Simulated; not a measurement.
# The potential step between two gates: 1T-HfS2 bilayer, AA

Two oppositely charged gates put a neutral stack in a displacement field D. The voltage between them is D/ε₀ times an electrical distance, shorter than the real one because the stack screens.

How it was computed: unnamed code, plane waves with PAW datasets (the program's set soft_1), PBE-D3(BJ); isolated slab, charged sheets 5 Å from the outer atoms behind model barriers, atoms held. Voltages count from the uncharged case.

```
  run  D/ε₀ (V/nm)  step in an electron's potential, upper less lower gate (eV)
run 1       −1.810                                                       −1.675
run 2        0.000                                                        0.000
run 3        0.905                                                        0.838
run 4        1.810                                                        1.675
run 5        2.714                                                        2.512
run 6        3.619                                                            ?
```

**Question.** What value belongs in the row marked “?”, and how far can the other rows tell?

A least-squares line through the 5 rows shown has slope 0.9255 and intercept 0.0001; no row lies more than 0.001 eV off it. The size of the slope, 0.926 nm, is the electrical distance; the sheets are 1.871 nm apart, and screening reaches beyond the outer atoms. At 3.619 it gives 0.9255 × 3.619 + 0.0001 = 3.349 eV, beyond the rows fitted. Rounding and scatter of the rows alone allow about ±0.001 eV there.

The run itself gives 3.348 eV: a miss of −0.001 eV, or 0.0 % of the value. Screening stays linear to within 1 % over this range.

**Limits.** The gates are model sheets, not atoms. Spin-orbit coupling is left out, which changes the bands of elements this heavy.

Measured cost of this study's runs, whether or not they are used above (PBE-D3(BJ), HfS2, 6 atoms, cutoff 420 eV), all on 4 threads of Intel Xeon Platinum 8375C at 2.90GHz (Ice Lake), shared host:

| run | k-mesh | runs | wall time |
| --- | --- | --- | --- |
| cell relaxation | 12×12×1 | 1 | 67 s |
| SCF, bands and DOS | 24×24×1 | 3 | 63 to 68 s each |
| SCF and bands | 24×24×1 | 3 | 59 to 65 s each |

[Logs are printed without paths, hosts, clocks, repeated set-up lines and the standing remarks that a program may print on its own settings, such as how far it seeks lower states.]
